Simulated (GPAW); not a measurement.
# Calculated records

A Ru chain with one Pd atom in line: transmission at several levels. The cell holds 15 atoms: 14 Ru and 1 Pd. Its edges and angles: a = 9.000 Å, b = 9.000 Å, c = 34.000 Å, α = 90.0°, β = 90.0°, γ = 90.0°. Regions: left lead, 7 atoms (7 Ru); channel, 1 atom (1 Pd); right lead, 7 atoms (7 Ru). Vacuum lies along a and b. The structure is stacked along c, and the current runs across the ab planes. The calculation used GPAW LCAO, PAW setups; Landauer transmission from Green's functions with principal layers (ASE), zero bias (and 1 further level or step) in GPAW 26.7.0, with DZP basis, PBE, grid spacing 0.2 Å, smearing width 0.1 eV, energies (-2, 2, 0.05) eV, broadening 0.0001 eV, 1×1×3 SCF mesh, 10 k-points along the leads, period 11.25 Å, temperature 300 K, bias (0.1, 0.2, 0.5, 1, 1.5, 2) V in one of its runs. The conductance is 2.96 G₀ and the transmission at the Fermi level, mean of the spins is 2.97. It took 6 runs, 23 min in all on 1 thread of Arm Neoverse V1, shared host (the runs of this entry). In the dzp basis the junction conducts 2.96 G₀ at 300 K, with T = 2.97 a spin at the Fermi level; the sz basis reaches that conductance within 10 %. At the Fermi level the three most open eigenchannels pass 1.00, 0.63 and 0.63. The geometry was built from estimated bond lengths and not relaxed, so the numbers describe this model structure. The run had no spin polarisation, so a magnetic state, which chains and small molecules with open shells often have, wasn't tested. The currents use the zero-bias T(E) throughout, which holds only while the bias is small against the distance to the nearest feature.

The basis that the transmission of a Re chain with a P atom bridging one bond needs. The cell holds 15 atoms: 14 Re and 1 P. Its edges and angles: a = 9.000 Å, b = 9.000 Å, c = 31.700 Å, α = 90.0°, β = 90.0°, γ = 90.0°. Regions: left lead, 7 atoms (7 Re); channel, 1 atom (1 P); right lead, 7 atoms (7 Re). Vacuum lies along a and b. The structure is stacked along c, and the current runs across the ab planes. The calculation used GPAW LCAO, PAW setups; Landauer transmission from Green's functions with principal layers (ASE), zero bias (and 1 further level or step) in GPAW 26.7.0, with DZP basis, PBE, grid spacing 0.2 Å, smearing width 0.1 eV, energies (-3, 3, 0.075) eV, broadening 0.0001 eV, 1×1×3 SCF mesh, 10 k-points along the leads, period 11.25 Å, temperature 300 K, bias (0.1, 0.2, 0.5, 1, 1.5, 2) V in one of its runs. The conductance is 4.83 G₀. The transmission at the Fermi level, mean of the spins is 4.83. The thermopower is about 0 (under 1.5 μV/K). It took 6 runs, 15 min in all on 1 thread of Arm Neoverse V1, shared host (the runs of this entry). In the dzp basis the junction conducts 4.83 G₀ at 300 K, with T = 4.83 a spin at the Fermi level; the sz basis reaches that conductance within 10 %. At the Fermi level the three most open eigenchannels pass 0.98, 0.96 and 0.95. The geometry was built from estimated bond lengths and not relaxed, so the numbers describe this model structure. The run had no spin polarisation, so a magnetic state, which chains and small molecules with open shells often have, wasn't tested. Spin-orbit coupling is left out, which matters for the heavy atoms here. The currents use the zero-bias T(E) throughout, which holds only while the bias is small against the distance to the nearest feature.

[Hosts, paths, dates, database ids (printed as entryN), source tags and the programs' standing remarks are cut or masked in the printed files.]
